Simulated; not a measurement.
# Dielectric response of HfO2 (111) films

Wanted: ε of fluorite HfO2 (111) by finite fields on slabs, and the band edges against the vacuum where run.

Program: an electronic-structure code. Level of theory: plane-wave DFT, PBEsol, built-in PAW. Results are calculated unless marked as measured.

This is a report of a sequence of runs, with most program output left out.

### 1. The structure

The cell holds 6 atoms: 4 O and 2 Hf. Cell: a = 3.592 Å, b = 3.592 Å, c = 22.399 Å, α = 90.0°, β = 90.0°, γ = 120.0°. It derives from HfO2 (fluorite HfO2). Vacuum lies along c.

### 2. Relaxation, 6 atoms, units 2

The structure is relaxed first, because levels and dipoles at a surface follow the positions of the outer atoms.

Input file input.yaml:

```yaml
crystal:
  lattice:
    - [3.59210245, 0.0, 0.0]
    - [-1.79605122, 3.11085197, 0.0]
    - [0.0, 0.0, 22.3994090512]
  atoms:
    - { symbol: O, position: [0.66666667, 0.33333333, 0.4017963143] }
    - { symbol: Hf, position: [0.33333333, 0.66666667, 0.4345308762] }
    - { symbol: O, position: [0.0, 0.0, 0.4672654381] }
    - { symbol: O, position: [0.33333333, 0.66666667, 0.5327345619] }
    - { symbol: Hf, position: [0.0, 0.0, 0.5654691238] }
    - { symbol: O, position: [0.66666667, 0.33333333, 0.5982036857] }
kpoints:
  mp_grid: { grid: [12, 12, 1] }
hamiltonian:
  xc: pbesol
scf:
  occupations: { method: fixed }
  convergence: { dr2_threshold: 1.0e-09 }
efield:
  axis: 3
  dipole_correction: true
  ramp_position: 0.97
  ramp_width: 0.06
relax:
  f_tol: 0.003
  max_steps: 100
output:
  eigenvalues: true
  write_potential: true
  write_density: true
  volumetric_format: npy
```

Started as:

```console
> dft run input.yaml --threads 4 --pin off --max-ram 12288MiB --backend cpu --events-out ev --progress --plain --runs-dir out
```

The job ended after 27 s (4 threads of Arm Neoverse V1, shared host; peak memory 0.66 GiB; 1.7 min of CPU time).

Step by step:

| step | energy less that of the first step (eV) | largest force component (eV/Å) |
| --- | --- | --- |
| 1 | 0.0000 | 1.3627 |
| 2 | -0.1137 | 0.4321 |
| 3 | -0.1409 | 0.0693 |
| 4 | -0.1414 | 0.0026 |

The run keeps the 6 symmetry operations that it works with, so distortions that break them were not tested.

The atoms that moved most (Å):

```
atom     dx     dy      dz  length
 Hf5  0.000  0.000  -0.070   0.070
 Hf2  0.000  0.000   0.070   0.070
  O3  0.000  0.000   0.061   0.061
  O4  0.000  0.000  -0.061   0.061
  O1  0.000  0.000   0.043   0.043
  O6  0.000  0.000  -0.043   0.043
```

The relaxed structure:

```xyz
6
Lattice="3.5921 0.0000 0.0000 -1.7961 3.1109 0.0000 0.0000 0.0000 22.3994" Properties=species:S:1:pos:R:3
O     1.7961    1.0370    9.0428
Hf    0.0000    2.0739    9.8028
O     0.0000    0.0000   10.5273
O     0.0000    2.0739   11.8721
Hf    0.0000    0.0000   12.5966
O     1.7961    1.0370   13.3566
```

This step gave:

* gap on the k-mesh: 4.408 eV
* dipole along the normal: 7.40e-8 e·Å
* ionisation energy, upper face: 6.760 eV
* electron affinity, upper face: 2.353 eV

Running mean over 2.933 Å of the planar mean; the ramp of the sawtooth is left out. Table of electron's electrostatic potential energy less the highest filled level by z:

```
z (Å)  electron's electrostatic potential energy less the highest filled level (eV)
    3                                                                          6.76
    4                                                                          6.76
    5                                                                          6.76
    6                                                                          6.74
    7                                                                          6.39
    8                                                                          2.37
    9                                                                         -3.22
   10                                                                         -5.72
   11                                                                         -6.31
   12                                                                         -6.08
   13                                                                         -4.84
   14                                                                         0.172
   15                                                                          5.39
   16                                                                          6.71
   17                                                                          6.76
   18                                                                          6.76
   19                                                                          6.76
```

The relaxation took 4 steps and lowered the energy by 0.14 eV; the largest force on the free atoms ends at 0.0026 eV/Å.

The gap is 4.41 eV, with the valence edge 6.76 eV and the conduction edge 2.35 eV under the upper vacuum level.

### 3. Atoms held, 6 atoms, units 2, field 0.1 V/Å

A sawtooth potential applies the field, turning back in the middle of the vacuum. With the dipole correction the typed value is the field outside the slab. The induced dipole is small, so the SCF threshold is tight.

Input file input.yaml:

```yaml
crystal:
  lattice:
    - [3.5921024473, -2.9e-09, 0.0]
    - [-1.7960512211, 3.1108519738, 0.0]
    - [0.0, 0.0, 22.3994090512]
  atoms:
    - { symbol: O, position: [0.6666666667, 0.3333333333, 0.4037091595] }
    - { symbol: Hf, position: [0.3333333333, 0.6666666667, 0.4376377811] }
    - { symbol: O, position: [0.0, 0.0, 0.4699826665] }
    - { symbol: O, position: [0.3333333333, 0.6666666667, 0.5300173373] }
    - { symbol: Hf, position: [0.0, 0.0, 0.5623622133] }
    - { symbol: O, position: [0.6666666667, 0.3333333333, 0.5962908423] }
kpoints:
  mp_grid: { grid: [12, 12, 1] }
hamiltonian:
  xc: pbesol
scf:
  occupations: { method: fixed }
  convergence: { dr2_threshold: 1.0e-10 }
efield:
  axis: 3
  dipole_correction: true
  ramp_position: 0.9396
  ramp_width: 0.1208
  amplitude: 0.1
output:
  write_potential: true
  write_density: true
  volumetric_format: npy
```

Elapsed: 10 s, on 4 threads; peak memory 0.64 GiB.

This step gave:

```
gap on the k-mesh       : 4.405 eV
dipole along the normal : 0.03172 e·Å
```

The dipole is 0.0317 e·Å, and the gap on the mesh 4.405 eV.

### 4. Atoms held, 6 atoms, units 2, field -0.1 V/Å

input.yaml: that of step 3 with these lines changed.

```diff
@@ -24,3 +24,3 @@
   ramp_width: 0.1208
-  amplitude: 0.1
+  amplitude: -0.1
 output:
```

It took 9.8 s on 4 threads; peak memory 0.64 GiB.

The dipole is -0.0317 e·Å, and the gap on the mesh 4.405 eV.

### 5. Response with the atoms held, 6 atoms, units 2

This step: plane-wave DFT, PBEsol, built-in PAW; response to a field along the normal, atoms held.

The two fields give this film's response with the atoms held: the electronic part.

This step gave:

```
equivalent conductor thickness p/(ε₀AE) : 5.137 Å
distance between the outer atoms        : 4.314 Å
thickness                               : 5.866 Å
```

Local field over the applied field, running mean. From the potentials at -0.1 and 0.1 V/Å; running mean over 2.933 Å, taken twice. The local field over applied field by z:

| z (Å) | local field over applied field |
| --- | --- |
| 4.18 | 0.993 |
| 4.63 | 0.997 |
| 4.93 | 0.994 |
| 5.38 | 0.984 |
| 5.67 | 0.972 |
| 6.12 | 0.941 |
| 6.42 | 0.911 |
| 6.87 | 0.849 |
| 7.17 | 0.797 |
| 7.62 | 0.706 |
| 7.91 | 0.638 |
| 8.36 | 0.531 |
| 8.66 | 0.461 |
| 9.11 | 0.367 |
| 9.56 | 0.290 |
| 9.86 | 0.249 |
| 10.30 | 0.205 |
| 10.60 | 0.186 |
| 11.05 | 0.171 |
| 11.35 | 0.171 |
| 11.80 | 0.186 |
| 12.10 | 0.205 |
| 12.54 | 0.249 |
| 12.84 | 0.290 |
| 13.29 | 0.367 |
| 13.74 | 0.461 |
| 14.04 | 0.531 |
| 14.48 | 0.638 |
| 14.78 | 0.706 |
| 15.23 | 0.797 |
| 15.53 | 0.849 |
| 15.98 | 0.911 |
| 16.28 | 0.941 |
| 16.72 | 0.972 |
| 17.02 | 0.984 |
| 17.47 | 0.994 |
| 17.77 | 0.997 |
| 18.22 | 0.993 |

Electrons, planar mean, per unit field. Table of induced electron density by z:

```csv
z (Å),induced electron density (e/Å³ per V/Å)
4.18,5.8e-7
4.63,1.9e-6
4.93,4.0e-6
5.38,1.2e-5
5.67,2.5e-5
6.12,7.2e-5
6.42,1.4e-4
6.87,3.8e-4
7.17,7.0e-4
7.62,0.00161
7.91,0.00250
8.36,0.00326
8.66,0.00213
9.11,0.00187
9.56,3.6e-4
9.86,1.3e-4
10.30,-0.00146
10.60,-9.4e-5
11.05,5.6e-4
11.35,-5.6e-4
11.80,9.5e-5
12.10,0.00146
12.54,-1.3e-4
12.84,-3.6e-4
13.29,-0.00187
13.74,-0.00213
14.04,-0.00326
14.48,-0.00250
14.78,-0.00161
15.23,-7.0e-4
15.53,-3.8e-4
15.98,-1.4e-4
16.28,-7.2e-5
16.72,-2.5e-5
17.02,-1.2e-5
17.47,-4.0e-6
17.77,-1.9e-6
18.22,-5.8e-7
```

By hand: between -0.1 and 0.1 V/Å the dipole changes by 0.06345 e·Å, a slope of 0.3172 e·Å²/V. A perfect conductor of thickness t has p = ε₀AEt, so t = 180.95 × 0.3172 / 11.174 = 5.14 Å (e/ε₀ = 180.95 V·Å, A in Å²).

The induced dipole is that of a conductor 5.14 Å thick.

### 6. Relaxing in the field, 6 atoms, field 0.05 V/Å

This step: plane-wave DFT, PBEsol, built-in PAW.

Now the atoms may follow the field. A weak field makes forces of meV/Å to tens of meV/Å, so the force tolerance is set well below the usual one.

input.yaml: that of step 4 with these lines changed.

```diff
@@ -22,5 +22,8 @@
   dipole_correction: true
-  ramp_position: 0.9396
-  ramp_width: 0.1208
-  amplitude: -0.1
+  ramp_position: 0.97
+  ramp_width: 0.06
+  amplitude: 0.05
+relax:
+  f_tol: 0.0006
+  max_steps: 70
 output:
```

Elapsed: 27 s, on 4 threads; peak memory 0.61 GiB.

No atom moved by 0.005 Å in the relaxation.

Numbers from this step:

- gap on the k-mesh: 4.408 eV
- dipole along the normal: 0.01889 e·Å

The relaxation took 5 steps and lowered the energy by 7.6e-5 eV; the largest force on the free atoms ends at 2.5e-4 eV/Å.

The dipole is 0.0189 e·Å, and the gap on the mesh 4.408 eV.

### 7. Field on, atoms free, 6 atoms, field -0.05 V/Å

The opposite sign, again from the field-free geometry; the difference of the two cancels what relaxes without a field.

input.yaml: that of step 6 with these lines changed.

```diff
@@ -24,3 +24,3 @@
   ramp_width: 0.06
-  amplitude: 0.05
+  amplitude: -0.05
 relax:
```

Elapsed: 25 s, on 4 threads; peak memory 0.61 GiB; 93 s of CPU time.

Hardly anything moved in the relaxation; the energy changed by under 0.2 meV an atom.

The relaxation took 5 steps and lowered the energy by 7.6e-5 eV; the largest force on the free atoms ends at 1.4e-4 eV/Å.

The dipole is -0.0189 e·Å, and the gap on the mesh 4.408 eV.

### 8. Response with the atoms relaxed, 6 atoms, units 2

This step: plane-wave DFT, PBEsol, built-in PAW; response to a field along the normal, atoms relaxed.

The two relaxed runs give the static response.

This step gave:

* equivalent conductor thickness p/(ε₀AE): 6.120 Å
* distance between the outer atoms: 4.313 Å

Local field over the applied field, running mean. From the potentials at -0.05 and 0.05 V/Å; running mean over 2.933 Å, taken twice. Table of local field over applied field by z:

```
z (Å)  local field over applied field
  4.5                           0.998
  5.0                           0.993
  5.5                           0.976
  6.0                           0.940
  6.5                           0.899
  7.0                           0.820
  7.5                           0.691
  8.0                           0.537
  8.5                           0.399
  9.0                           0.283
  9.5                           0.151
 10.0                          0.0540
 10.5                          0.0164
 11.0                          0.0259
 11.5                          0.0237
 12.0                          0.0195
 12.5                          0.0701
 13.0                           0.177
 13.5                           0.308
 14.0                           0.423
 14.5                           0.568
 15.0                           0.720
 15.5                           0.840
 16.0                           0.909
 16.5                           0.947
 17.0                           0.981
 17.5                           0.994
 18.0                           0.998
```

The induced dipole is that of a conductor 6.12 Å thick.

### 9. Relaxing the slab, 9 atoms, units 3

This step: plane-wave DFT, PBEsol, built-in PAW.

System of this step: HfO2 (111), 3 units. The cell holds 9 atoms: 6 O and 3 Hf. Cell: a = 3.592 Å, b = 3.592 Å, c = 25.332 Å, α = 90.0°, β = 90.0°, γ = 120.0°. It derives from HfO2 (fluorite HfO2). Vacuum lies along c.

The next thickness, treated alike, so that differences show the interior and the faces cancel.

Input file input.yaml:

```yaml
crystal:
  lattice:
    - [3.59210245, 0.0, 0.0]
    - [-1.79605122, 3.11085197, 0.0]
    - [0.0, 0.0, 25.3323484187]
  atoms:
    - { symbol: O, position: [0.66666667, 0.33333333, 0.3552769704] }
    - { symbol: Hf, position: [0.33333333, 0.66666667, 0.3842215763] }
    - { symbol: O, position: [0.0, 0.0, 0.4131661823] }
    - { symbol: O, position: [0.33333333, 0.66666667, 0.4710553941] }
    - { symbol: Hf, position: [0.0, 0.0, 0.5] }
    - { symbol: O, position: [0.66666667, 0.33333333, 0.5289446059] }
    - { symbol: O, position: [0.0, 0.0, 0.5868338177] }
    - { symbol: Hf, position: [0.66666667, 0.33333333, 0.6157784237] }
    - { symbol: O, position: [0.33333333, 0.66666667, 0.6447230296] }
kpoints:
  mp_grid: { grid: [12, 12, 1] }
hamiltonian:
  xc: pbesol
scf:
  occupations: { method: fixed }
  convergence: { dr2_threshold: 1.0e-09 }
efield:
  axis: 3
  dipole_correction: true
  ramp_position: 0.97
  ramp_width: 0.06
relax:
  f_tol: 0.003
  max_steps: 100
output:
  eigenvalues: true
  write_potential: true
  write_density: true
  volumetric_format: npy
  elf: true
```

Run time: 70 s. Hardware: 4 threads; peak memory 0.9 GiB.

Step by step:

```csv
step,energy less that of the first step (eV),largest force component (eV/Å)
1,0.0000,1.1162
2,-0.0810,0.3381
3,-0.0991,0.0626
4,-0.0996,0.0161
5,-0.0997,0.0015
```

The run keeps the 6 symmetry operations that it works with, so distortions that break them were not tested.

The atoms that moved most (Å):

```
atom     dx     dy      dz  length
 Hf8  0.000  0.000  -0.089   0.089
 Hf2  0.000  0.000   0.089   0.089
  O3  0.000  0.000   0.067   0.067
  O7  0.000  0.000  -0.067   0.067
  O9  0.000  0.000  -0.054   0.054
  O1  0.000  0.000   0.054   0.054
  O4  0.000  0.000   0.010   0.010
  O6  0.000  0.000  -0.010   0.010
```

The relaxation took 5 steps and lowered the energy by 0.100 eV; the largest force on the free atoms ends at 0.0015 eV/Å.

The gap is 4.10 eV, with the valence edge 6.82 eV and the conduction edge 2.72 eV under the upper vacuum level.

### 10. Single point, 9 atoms, units 3, field 0.1 V/Å

Input file input.yaml:

```yaml
crystal:
  lattice:
    - [3.5921024473, -2.9e-09, 0.0]
    - [-1.7960512211, 3.1108519738, 0.0]
    - [0.0, 0.0, 25.3323484187]
  atoms:
    - { symbol: O, position: [0.6666666667, 0.3333333333, 0.3574018093] }
    - { symbol: Hf, position: [0.3333333333, 0.6666666667, 0.3877264627] }
    - { symbol: O, position: [0.0, 0.0, 0.4158164048] }
    - { symbol: O, position: [0.3333333333, 0.6666666667, 0.4714637923] }
    - { symbol: Hf, position: [0.0, 0.0, 0.4999999999] }
    - { symbol: O, position: [0.6666666667, 0.3333333333, 0.5285362078] }
    - { symbol: O, position: [0.0, 0.0, 0.5841835954] }
    - { symbol: Hf, position: [0.6666666667, 0.3333333333, 0.6122735372] }
    - { symbol: O, position: [0.3333333333, 0.6666666667, 0.6425981905] }
kpoints:
  mp_grid: { grid: [12, 12, 1] }
hamiltonian:
  xc: pbesol
scf:
  occupations: { method: fixed }
  convergence: { dr2_threshold: 1.0e-10 }
efield:
  axis: 3
  dipole_correction: true
  ramp_position: 0.9458
  ramp_width: 0.1083
  amplitude: 0.1
output:
  write_potential: true
  write_density: true
  volumetric_format: npy
```

The job ended after 20 s (4 threads; peak memory 0.93 GiB; 76 s of CPU time).

The dipole is 0.0463 e·Å, and the gap on the mesh 4.090 eV.

### 11. Single point, 9 atoms, units 3, field -0.1 V/Å

input.yaml: that of step 10 with these lines changed.

```diff
@@ -27,3 +27,3 @@
   ramp_width: 0.1083
-  amplitude: 0.1
+  amplitude: -0.1
 output:
```

Wall time 19 s (4 threads); peak memory 0.93 GiB; 73 s of CPU time.

The dipole is -0.0463 e·Å, and the gap on the mesh 4.090 eV.

### 12. Response with the atoms held, 9 atoms, units 3

This step: plane-wave DFT, PBEsol, built-in PAW; response to a field along the normal, atoms held.

Local field over the applied field, running mean. From the potentials at -0.1 and 0.1 V/Å; running mean over 2.933 Å, taken twice. The local field over applied field by z:

z (Å), local field over applied field and a bar from the least value:
```
      4.5      0.998 ##############################
      5.0      0.993 ##############################
      5.5      0.980 #############################
      6.0      0.952 ############################
      6.5      0.903 ###########################
      7.0      0.830 ########################
      7.5      0.734 ####################
      8.0      0.621 ################
      8.5      0.502 ############
      9.0      0.393 ########
      9.5      0.304 #####
     10.0      0.240 ##
     10.5      0.201 #
     11.0      0.182 
     11.5      0.177 
     12.0      0.177 
     12.5      0.178 
     13.0      0.178 
     13.5      0.177 
     14.0      0.177 
     14.5      0.187 
     15.0      0.212 #
     15.5      0.259 ###
     16.0      0.331 ######
     16.5      0.428 #########
     17.0      0.542 #############
     17.5      0.660 ##################
     18.0      0.768 ######################
     18.5      0.857 #########################
     19.0      0.922 ###########################
     19.5      0.963 #############################
     20.0      0.986 ##############################
     20.5      0.995 ##############################
     21.0      0.997 ##############################
```

The induced dipole is that of a conductor 7.50 Å thick.

### 13. Field on, atoms free, 9 atoms, units 3, field 0.05 V/Å

This step: plane-wave DFT, PBEsol, built-in PAW.

The same pair of relaxations in the field for this thickness.

input.yaml: that of step 11 with these lines changed.

```diff
@@ -25,5 +25,8 @@
   dipole_correction: true
-  ramp_position: 0.9458
-  ramp_width: 0.1083
-  amplitude: -0.1
+  ramp_position: 0.97
+  ramp_width: 0.06
+  amplitude: 0.05
+relax:
+  f_tol: 0.0006
+  max_steps: 70
 output:
```

The job ended after 48 s (4 threads; peak memory 0.84 GiB).

No atom moved by 0.005 Å in the relaxation.

The relaxation took 5 steps and lowered the energy by 1.1e-4 eV; the largest force on the free atoms ends at 1.0e-4 eV/Å.

The dipole is 0.0277 e·Å, and the gap on the mesh 4.098 eV.

### 14. Field on, atoms free, 9 atoms, units 3, field -0.05 V/Å

input.yaml: that of step 13 with these lines changed.

```diff
@@ -27,3 +27,3 @@
   ramp_width: 0.06
-  amplitude: 0.05
+  amplitude: -0.05
 relax:
```

The job ended after 48 s (4 threads; peak memory 0.84 GiB).

No atom moved by 0.005 Å in the relaxation.

The relaxation took 5 steps and lowered the energy by 1.1e-4 eV; the largest force on the free atoms ends at 1.0e-4 eV/Å.

The dipole is -0.0277 e·Å, and the gap on the mesh 4.098 eV.

### 15. Response with the atoms relaxed, 9 atoms, units 3

This step: plane-wave DFT, PBEsol, built-in PAW; response to a field along the normal, atoms relaxed.

Local field over the applied field, running mean. From the potentials at -0.05 and 0.05 V/Å; running mean over 2.933 Å, taken twice. The local field over applied field by z:

z (Å), local field over applied field and a bar:
```
        5      0.993 ##############################
        6      0.936 ############################
        7      0.816 #########################
        8      0.535 ################
        9      0.291 #########
       10      0.074 ##
       11      0.033 #
       12      0.002 
       13      0.005 
       14      0.025 #
       15      0.050 #
       16      0.206 ######
       17      0.441 #############
       18      0.734 ######################
       19      0.910 ###########################
       20      0.984 ##############################
       21      0.998 ##############################
```

The induced dipole is that of a conductor 8.97 Å thick.

[end of part 1 of 2]

[Logs are printed without paths, hosts, clocks, repeated set-up lines and the standing remarks that a program may print on its own settings, such as how far it seeks lower states.]

[Hosts, paths, dates, database ids (printed as entryN), source tags and the programs' standing remarks are cut or masked in the printed files.]

[Maps of the electrostatic potential energy from the program leave out the sawtooth potential of an applied field or a dipole correction, so their vacuum need not be flat; planar profiles and work functions include it.]
